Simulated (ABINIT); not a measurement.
# Cl (Cmce): a self-consistent loop beyond G0W0, cycle by cycle

How far does self-consistency move the gap of Cl (Cmce)?

Program: ABINIT 10.8.3. Level of theory: PBE and many-body steps on it, plane waves. Results are calculated unless marked as measured.

## (1) Starting point

Symmetry: Cmce, No. 64, orthorhombic system. The conventional cell has a = 6.290 Å, b = 4.500 Å, c = 8.210 Å, α = 90.00°, β = 90.00°, γ = 90.00°. Cl has 1 Cl at 2.02 Å nearest.

The cell and positions come from the Crystallography Open Database and are kept as given unless a step says otherwise.

## (2) Empty states on the mesh, 4×4×1 mesh, 99 bands

This step: ABINIT 10.8.3; DFT, PBE, plane waves, norm-conserving pseudopotentials.

The sums over transitions need many empty states on a uniform mesh; this step solves for them.

The input, run.abi:

```
acell 3*1.0 Angstrom
rprim 
  3.145000000000 -2.250000000000 0.000000000000
  3.145000000000 2.250000000000 0.000000000000
  0.000000000000 0.000000000000 8.210000000000
ntypat 1
znucl 17
natom 4
typat 1 1 1 1
xred 
  0.870000000000 0.130000000000 0.100000000000
  0.630000000000 0.370000000000 0.600000000000
  0.130000000000 0.870000000000 0.900000000000
  0.370000000000 0.630000000000 0.400000000000
pp_dirpath "pseudos"
pseudos "Cl.upf"
ecut 25
ngkpt 4 4 1
nshiftk 1
shiftk 0 0 0
kptopt 1
chksymbreak 0
iscf -2
irdden 1
istwfk *1
nband 99
nbdbuf 8
tolwfr 1e-09
nstep 60
prtvol 0
indata_prefix "in"
outdata_prefix "out"
tmpdata_prefix "tmp"
```

Run with:

```console
$ OMP_NUM_THREADS=1 mpirun -n 8 abinit run.abi > log
```

Numbers of over 12 decimals in the logs are rounded to 6 here.

Output:

```text
.Version 10.8.3 of ABINIT. v10.8.2 released Aug 2026.

 Symmetries : space group Cm c a (# 64); Bravais oC (1-face-center ortho.)
[... echo of the input left out ...]
== DATASET  1 ==================================================================
-   mpi_nproc: 8, omp_nthreads: 1 (-1 if OMP is not activated)
-    --> not optimal distribution: autoparal keyword recommended in input file <--

--- !DatasetInfo
iteration_state: {dtset: 1, }
dimensions: {natom: 4, nkpt: 7, mband: 99, nsppol: 1, nspinor: 1, nspden: 1, mpw: 4689, }
cutoff_energies: {ecut:  25.0, pawecutdg:  -1.0, }
[...]
1.36020    1.36871    1.38526    1.38578    1.38988    1.43786    1.46010    1.47204
   1.48100    1.53866    1.54060    1.54433    1.55707    1.56311    1.56991    1.57107
   1.58999    1.59264    1.59982
 prteigrs : prtvol=0 or 1, do not print more k-points.

== END DATASET(S) ==============================================================
================================================================================

 -outvars: echo values of variables after computation  --------
            nband          99
             nkpt           7
          spgroup          64
 [... the other variables as echoed above ...]

 Calculation completed.
```

Run time: 14 s. Hardware: 8 MPI ranks of Arm Neoverse V1, shared host; peak memory 0.65 GiB; 1.9 min of CPU time.

Numbers from this step:

- gap: 2.469 eV
- k of the valence top: 0.5, 0.5, 0
- k of the conduction bottom: 0, 0, 0
- least direct gap: 2.525 eV
- k points computed: 7
- lowest point of the top converged band, above the valence top: 39.76 eV

On this mesh the gap is 2.469 eV.

The density comes from a self-consistent run that is not shown.

## (3) Screening, 4×4×1 mesh, 91 bands, screening to 106.1 eV

The RPA dielectric matrix is built and inverted for each q.

This step: RPA screening on PBE, plane waves, norm-conserving pseudopotentials.

Changes to run.abi since step 2:

```diff
@@ -22,10 +22,11 @@
 chksymbreak 0
-iscf -2
-irdden 1
 istwfk *1
-nband 99
-nbdbuf 8
-tolwfr 1e-09
-nstep 60
-prtvol 0
+occopt 1
+irdwfk 1
+optdriver 3
+nband 91
+ecuteps 3.9
+inclvkb 2
+awtr 1
+symchi 1
 indata_prefix "in"
```

Output:

```text
.Version 10.8.3 of ABINIT. v10.8.2 released Aug 2026.

 Symmetries : space group Cm c a (# 64); Bravais oC (1-face-center ortho.)
[... echo of the input left out ...]
== DATASET  1 ==================================================================
-   mpi_nproc: 8, omp_nthreads: 1 (-1 if OMP is not activated)

--- !DatasetInfo
iteration_state: {dtset: 1, }
dimensions: {natom: 4, nkpt: 7, mband: 91, nsppol: 1, nspinor: 1, nspden: 1, mpw: 4689, }
cutoff_energies: {ecut:  25.0, pawecutdg:  -1.0, }
electrons: {nelect:   2.80000000E+01, charge:   0.00000000E+00, occopt:   1.00000000E+00, tsmear:   1.00000000E-02, }

 SCREENING: Calculation of the susceptibility and dielectric matrices

 Based on a program developped by R.W. Godby, V. Olevano, G. Onida, and L. Reining.
 Incorporated in ABINIT by V. Olevano, G.-M. Rignanese, and M. Torrent.
.Using double precision arithmetic ; gwpc =  8

[... cell and pseudopotentials left out ...]
--------------------------------------------------------------------------------

 ==== K-mesh for the wavefunctions ====
 Number of points in the irreducible wedge :     7
[... list of points left out ...]
 Together with  8 symmetry operations and time-reversal symmetry
 yields    16 points in the full Brillouin Zone.

 ==== Q-mesh for the screening function ====
 Number of points in the irreducible wedge :     7
[... list of points left out ...]
 Together with  8 symmetry operations and time-reversal symmetry
 yields    16 points in the full Brillouin Zone.

 setmesh: FFT mesh size selected  =    24x   24x   50
          total number of points  =        28800

 vcoul_init : cutoff-mode = AUXILIARY_FUNCTION
 q-points for optical limit:   1
     1)      0.000010    0.000020    0.000030

- screening: taking advantage of time-reversal symmetry
- Maximum band index for partially occupied states nbvw = 14
- Remaining bands to be divided among processors   nbcw = 77
- Number of bands treated by each node ~9

 Number of electrons calculated from density =   28.0000; Expected =   28.0000
 average of density, n =  0.035710
 r_s =    1.8838
 omega_plasma =   18.2284 [eV]

 calculating chi0 at frequencies [eV] :
  1    0.000000E+00    0.000000E+00
  2    0.000000E+00    1.822838E+01

--------------------------------------------------------------------------------
  q-point number  1        q = ( 0.000000, 0.000000, 0.000000) [r.l.u.]
--------------------------------------------------------------------------------
[... chi0 elements left out ...]
 For q-point:  0.000010 0.000020 0.000030
  dielectric constant =   2.6817
  dielectric constant without local fields =   3.3072

  Average fulfillment of the sum rule on Im[epsilon] for q-point    1 :     64.45  [%]
[... wings left out ...]
  q-point number  2        q = ( 0.250000, 0.000000, 0.000000) [r.l.u.]
--------------------------------------------------------------------------------
[... chi0 elements left out ...]
  Average fulfillment of the sum rule on Im[epsilon] for q-point    2 :     70.06  [%]

 [... 5 further q-points ...]
```

Run time: 11 s. Hardware: 8 MPI ranks; peak memory 1.5 GiB; 91 s of CPU time.

This step gave:

```yaml
eps_infinity_with_local_fields_on_this_mesh_along_the_program_s_q_direction: 2.682
the_same_without_local_fields: 3.307
plasma_frequency: 18.23 eV
plane_waves_in_the_screening_matrix: 291
```

Local fields lower ε∞ by 19 %. On a Γ-centred mesh this coarse the value itself is usually too large, while a short band sum pulls it down.

## (4) G0W0

The self-energy is evaluated for the states that the input lists, and the levels follow from it, in one-shot runs by the linearised quasiparticle equation.

This step: G0W0 on PBE, plane waves, norm-conserving pseudopotentials.

Changes to run.abi since step 3:

```diff
@@ -25,8 +25,17 @@
 irdwfk 1
-optdriver 3
+optdriver 4
 nband 91
+gwcalctyp 0
+ecutsigx 25
+symsigma 1
+nkptgw 2
+kptgw 
+  0.5000000000 0.5000000000 0.0000000000
+  0.0000000000 0.0000000000 0.0000000000
+bdgw 
+  13 16
+  13 16
 ecuteps 3.9
-inclvkb 2
-awtr 1
-symchi 1
+irdscr 1
+ppmodel 1
 indata_prefix "in"
```

Output:

```text
.Version 10.8.3 of ABINIT. v10.8.2 released Aug 2026.

 Symmetries : space group Cm c a (# 64); Bravais oC (1-face-center ortho.)
[... echo of the input left out ...]
== DATASET  1 ==================================================================
-   mpi_nproc: 8, omp_nthreads: 1 (-1 if OMP is not activated)

--- !DatasetInfo
iteration_state: {dtset: 1, }
dimensions: {natom: 4, nkpt: 7, mband: 91, nsppol: 1, nspinor: 1, nspden: 1, mpw: 4689, }
cutoff_energies: {ecut:  25.0, pawecutdg:  -1.0, }
electrons: {nelect:   2.80000000E+01, charge:   0.00000000E+00, occopt:   1.00000000E+00, tsmear:   1.00000000E-02, }

 SIGMA: Calculation of the GW corrections

 Based on a program developped by R.W. Godby, V. Olevano, G. Onida, and L. Reining.
 Incorporated in ABINIT by V. Olevano, G.-M. Rignanese, and M. Torrent.
.Using double precision arithmetic ; gwpc =  8

[... cell and pseudopotentials left out ...]
--------------------------------------------------------------------------------

 ==== K-mesh for the wavefunctions ====
 Number of points in the irreducible wedge :     7
[... list of points left out ...]
 Together with  8 symmetry operations and time-reversal symmetry
 yields    16 points in the full Brillouin Zone.

 ==== Q-mesh for screening function ====
 Number of points in the irreducible wedge :     7
[... list of points left out ...]
 Together with  8 symmetry operations and time-reversal symmetry
 yields    16 points in the full Brillouin Zone.

 vcoul_init : cutoff-mode = AUXILIARY_FUNCTION
 q-points for optical limit:   1
     1)      0.000010    0.000020    0.000030
 setmesh: FFT mesh size selected  =    36x   36x   72
          total number of points  =        93312

 Number of electrons calculated from density =   28.0000; Expected =   28.0000
 average of density, n =  0.035710
 r_s =    1.8838
 omega_plasma =   18.2284 [eV]

 === KS Band Gaps ===
  >>>> For spin  1
   Minimum direct gap =   2.5251 [eV], located at k-point      :   0.0000  0.0000  0.0000
   Fundamental gap    =   2.4691 [eV], Top of valence bands at :   0.5000  0.5000  0.0000
                                       Bottom of conduction at :   0.0000  0.0000  0.0000
 SIGMA fundamental parameters:
 PLASMON POLE MODEL  1
 number of plane-waves for SigmaX                 4675
 number of plane-waves for SigmaC and W            291
 number of plane-waves for wavefunctions          4675
 number of bands                                    91
 number of independent spin polarizations            1
 number of spinorial components                      1
 number of k-points in IBZ                           7
 number of q-points in IBZ                           7
 number of symmetry operations                       8
 number of k-points in BZ                           16
 number of q-points in BZ                           16
 number of frequencies for dSigma/dE                 9
 frequency step for dSigma/dE [eV]                0.25
 number of omega for Sigma on real axis              0
 max omega for Sigma on real axis  [eV]           0.00
 zcut for avoiding poles [eV]                     0.10

 EPSILON^-1 parameters (SCR file):
 dimension of the eps^-1 matrix on file            291
 dimension of the eps^-1 matrix used               291
 number of plane-waves for wavefunctions          4675
 number of bands                                    91
 number of q-points in IBZ                           7
 number of frequencies                               2
 number of real frequencies                          1
 number of imag frequencies                          1

 matrix elements of self-energy operator (all in [eV])

 Perturbative Calculation

--- !SelfEnergy_ee
iteration_state: {dtset: 1, }
kpoint     : [   0.500,    0.500,    0.000, ]
spin       : 1
KS_gap     :    2.546
QP_gap     :    5.833
Delta_QP_KS:    3.287
data: !SigmaeeData |
     Band     E0 <VxcDFT>   SigX SigC(E0)      Z dSigC/dE  Sig(E)    E-E0       E
       13  -1.186 -14.316 -18.732   2.755   0.792  -0.262 -15.632  -1.316  -2.503
       14  -0.824 -14.673 -19.126   2.739   0.795  -0.257 -16.036  -1.363  -2.187
       15   1.722 -14.111  -8.947  -2.751   0.797  -0.254 -12.187   1.924   3.646
       16   1.912 -14.248  -9.061  -2.723   0.796  -0.256 -12.287   1.961   3.874

--- !SelfEnergy_ee
iteration_state: {dtset: 1, }
kpoint     : [   0.000,    0.000,    0.000, ]
spin       : 1
KS_gap     :    2.525
QP_gap     :    5.736
Delta_QP_KS:    3.211
data: !SigmaeeData |
     Band     E0 <VxcDFT>   SigX SigC(E0)      Z dSigC/dE  Sig(E)    E-E0       E
       13  -0.970 -14.511 -18.996   2.738   0.796  -0.257 -15.901  -1.390  -2.360
       14  -0.880 -14.707 -19.155   2.752   0.795  -0.258 -16.055  -1.348  -2.228
       15   1.645 -13.984  -8.922  -2.730   0.799  -0.252 -12.121   1.863   3.508
       16   2.208 -14.632  -9.221  -2.844   0.792  -0.263 -12.599   2.033   4.240

== END DATASET(S) ==============================================================
================================================================================

 -outvars: echo values of variables after computation  --------
           etotal      0.0000000000E+00
            nband          91
             nkpt           7
          spgroup          64
 [... the other variables as echoed above ...]

 Calculation completed.
```

Wall time 4.6 s (8 MPI ranks); peak memory 1.3 GiB.

This step gave:

| Property | Result |
| --- | --- |
| G0W0 gap on the points computed | 5.695 eV |
| starting gap on the mesh | 2.469 eV |
| k of the valence top | 0.5, 0.5, 0 |
| k of the conduction bottom | 0, 0, 0 |
| Z at the valence top | 0.795 |
| Z at the conduction bottom | 0.799 |
| least direct G0W0 gap on the computed points | 5.736 eV |

The gap on the mesh goes from 2.47 eV to 5.70 eV, a correction of +3.23 eV.

## (5) evGW0, cycle 1

This step: evGW0 on PBE, plane waves, norm-conserving pseudopotentials.

Changes to run.abi since step 4:

```diff
@@ -27,12 +27,22 @@
 nband 91
-gwcalctyp 0
+gwcalctyp 10
 ecutsigx 25
 symsigma 1
-nkptgw 2
+nkptgw 7
 kptgw 
+  0.0000000000 0.0000000000 0.0000000000
+  0.2500000000 0.0000000000 0.0000000000
+  0.5000000000 0.0000000000 0.0000000000
+  0.2500000000 0.2500000000 0.0000000000
+  0.5000000000 0.2500000000 0.0000000000
+  -0.2500000000 0.2500000000 0.0000000000
   0.5000000000 0.5000000000 0.0000000000
-  0.0000000000 0.0000000000 0.0000000000
 bdgw 
-  13 16
-  13 16
+  5 18
+  5 18
+  5 18
+  5 18
+  5 18
+  5 18
+  5 18
 ecuteps 3.9
```

Output:

```text
.Version 10.8.3 of ABINIT. v10.8.2 released Aug 2026.

 Symmetries : space group Cm c a (# 64); Bravais oC (1-face-center ortho.)
[... echo of the input left out ...]
== DATASET  1 ==================================================================
-   mpi_nproc: 8, omp_nthreads: 1 (-1 if OMP is not activated)

--- !DatasetInfo
iteration_state: {dtset: 1, }
dimensions: {natom: 4, nkpt: 7, mband: 91, nsppol: 1, nspinor: 1, nspden: 1, mpw: 4689, }
cutoff_energies: {ecut:  25.0, pawecutdg:  -1.0, }
electrons: {nelect:   2.80000000E+01, charge:   0.00000000E+00, occopt:   1.00000000E+00, tsmear:   1.00000000E-02, }

 SIGMA: Calculation of the GW corrections

 Based on a program developped by R.W. Godby, V. Olevano, G. Onida, and L. Reining.
 Incorporated in ABINIT by V. Olevano, G.-M. Rignanese, and M. Torrent.
.Using double precision arithmetic ; gwpc =  8

[... cell and pseudopotentials left out ...]
--------------------------------------------------------------------------------

 ==== K-mesh for the wavefunctions ====
 Number of points in the irreducible wedge :     7
[... list of points left out ...]
 Together with  8 symmetry operations and time-reversal symmetry
 yields    16 points in the full Brillouin Zone.

 ==== Q-mesh for screening function ====
 Number of points in the irreducible wedge :     7
[... list of points left out ...]
 Together with  8 symmetry operations and time-reversal symmetry
 yields    16 points in the full Brillouin Zone.

 vcoul_init : cutoff-mode = AUXILIARY_FUNCTION
 q-points for optical limit:   1
     1)      0.000010    0.000020    0.000030
 setmesh: FFT mesh size selected  =    36x   36x   72
          total number of points  =        93312

 Number of electrons calculated from density =   28.0000; Expected =   28.0000
[...]
Band     E_DFT   <VxcDFT>   E(N-1)  <Hhartree>   SigX  SigC[E(N-1)]    Z     dSigC/dE  Sig[E(N)]  DeltaE  E(N)_pert E(N)_diago
[...]
--- !SelfEnergy_ee
iteration_state: {dtset: 1, }
kpoint     : [   0.500,    0.500,    0.000, ]
spin       : 1
KS_gap     :    2.546
QP_gap     :    5.833
Delta_QP_KS:    3.287
data: !SigmaeeData |
     Band     E_DFT   <VxcDFT>   E(N-1)  <Hhartree>   SigX  SigC[E(N-1)]    Z     dSigC/dE  Sig[E(N)]  DeltaE  E(N)_pert E(N)_diago
[...]
17     7.752    -8.246     7.752    15.997    -3.818    -3.058     0.848    -0.179    -7.084     1.162     8.914     9.121
       18     7.844    -8.443     7.844    16.287    -3.878    -3.054     0.848    -0.179    -7.162     1.282     9.125     9.355

 New Fermi energy :        2.644320E-02 Ha ,    7.195561E-01 eV

 === QP Band Gaps ===
  >>>> For spin  1
   Minimum direct gap =   6.5518 [eV], located at k-point      :   0.0000  0.0000  0.0000
   Fundamental gap    =   6.5145 [eV], Top of valence bands at :   0.5000  0.5000  0.0000
                                       Bottom of conduction at :   0.0000  0.0000  0.0000

 writing QP data on file : out_QPS

 Convergence of QP corrections
 >>>>> For spin  1 <<<<<
.  kptgw no:  1; Maximum DeltaE = (  -1.318  -0.000) for band index: 12
.  kptgw no:  2; Maximum DeltaE = (  -1.285  -0.000) for band index: 12
.  kptgw no:  3; Maximum DeltaE = (  -1.363   0.000) for band index: 12
.  kptgw no:  4; Maximum DeltaE = (  -1.403   0.000) for band index: 12
.  kptgw no:  5; Maximum DeltaE = (  -1.313   0.000) for band index: 12
.  kptgw no:  6; Maximum DeltaE = (  -1.241   0.000) for band index: 12
.  kptgw no:  7; Maximum DeltaE = (  -1.378  -0.000) for band index: 12

== END DATASET(S) ==============================================================
================================================================================

 -outvars: echo values of variables after computation  --------
           etotal      0.0000000000E+00
            nband          91
             nkpt           7
          spgroup          64
 [... the other variables as echoed above ...]

 Calculation completed.
```

Run time: 61 s. Hardware: 8 MPI ranks; peak memory 2.4 GiB.

This step gave:

```yaml
quasiparticle_gap_on_the_mesh: 6.515 eV
gap_of_the_density_functional_on_the_mesh: 2.469 eV
k_of_the_valence_top: 0.5, 0.5, 0
k_of_the_conduction_bottom: 0, 0, 0
z_at_the_valence_top: 0.795
z_at_the_conduction_bottom: 0.799
least_direct_quasiparticle_gap_on_the_computed_points: 6.552 eV
```

Against G0W0 in ABINIT (4×4×1 mesh, 91 bands, screening to 106.1 eV, Godby-Needs plasmon pole), the gap moves by +0.820 eV. This first cycle still uses the starting levels; it takes the full correction, at all points of the mesh, and its linearised value is 5.695 eV.

## (6) evGW0, cycle 2

The corrected levels of the last cycle go back in.

Changes to run.abi since step 5:

```diff
@@ -50,2 +50,3 @@
 ppmodel 1
+irdqps 1
 indata_prefix "in"
```

Output:

```text
.Version 10.8.3 of ABINIT. v10.8.2 released Aug 2026.

 Symmetries : space group Cm c a (# 64); Bravais oC (1-face-center ortho.)
[... echo of the input left out ...]
== DATASET  1 ==================================================================
-   mpi_nproc: 8, omp_nthreads: 1 (-1 if OMP is not activated)

--- !DatasetInfo
iteration_state: {dtset: 1, }
dimensions: {natom: 4, nkpt: 7, mband: 91, nsppol: 1, nspinor: 1, nspden: 1, mpw: 4689, }
cutoff_energies: {ecut:  25.0, pawecutdg:  -1.0, }
[...]
.  kptgw no:  5; Maximum DeltaE = (   0.090   0.000) for band index: 12
.  kptgw no:  6; Maximum DeltaE = (   0.083   0.000) for band index: 12
.  kptgw no:  7; Maximum DeltaE = (   0.100   0.000) for band index: 12

== END DATASET(S) ==============================================================
================================================================================

 -outvars: echo values of variables after computation  --------
           etotal      0.0000000000E+00
            nband          91
             nkpt           7
          spgroup          64
 [... the other variables as echoed above ...]

 Calculation completed.
```

Elapsed: 61 s, on 8 MPI ranks; peak memory 2.4 GiB.

This step gave:

```
quasiparticle gap on the mesh                         : 6.129 eV
gap of the density functional on the mesh             : 2.469 eV
k of the valence top                                  : 0.5, 0.5, 0
k of the conduction bottom                            : 0, 0, 0
least direct quasiparticle gap on the computed points : 6.169 eV
```

Against the cycle before, the gap moves by −0.386 eV.

[end of part 1 of 3]

[Paths, hosts, dates, memory and timing lines, banners, echoed tables and standing remarks are left out of the program output.]

[Logs are printed without paths, hosts, clocks, repeated set-up lines and the standing remarks that a program may print on its own settings, such as how far it seeks lower states.]

[Runs of the session that timed out or met a known fault of the program may be left out.]

[Hosts, paths, dates, database ids (printed as entryN), source tags and the programs' standing remarks are cut or masked in the printed files.]

[G0W0 gaps are taken among the corrected bands and points alone; a level outside them can change the order at an edge.]

[Where the unnamed code stands beside ABINIT at settings called matched, ABINIT's density can come from a denser mesh and the files from another edition; pairs whose starting gaps differed by over 0.03 eV were left out, so agreement reads better than it is.]
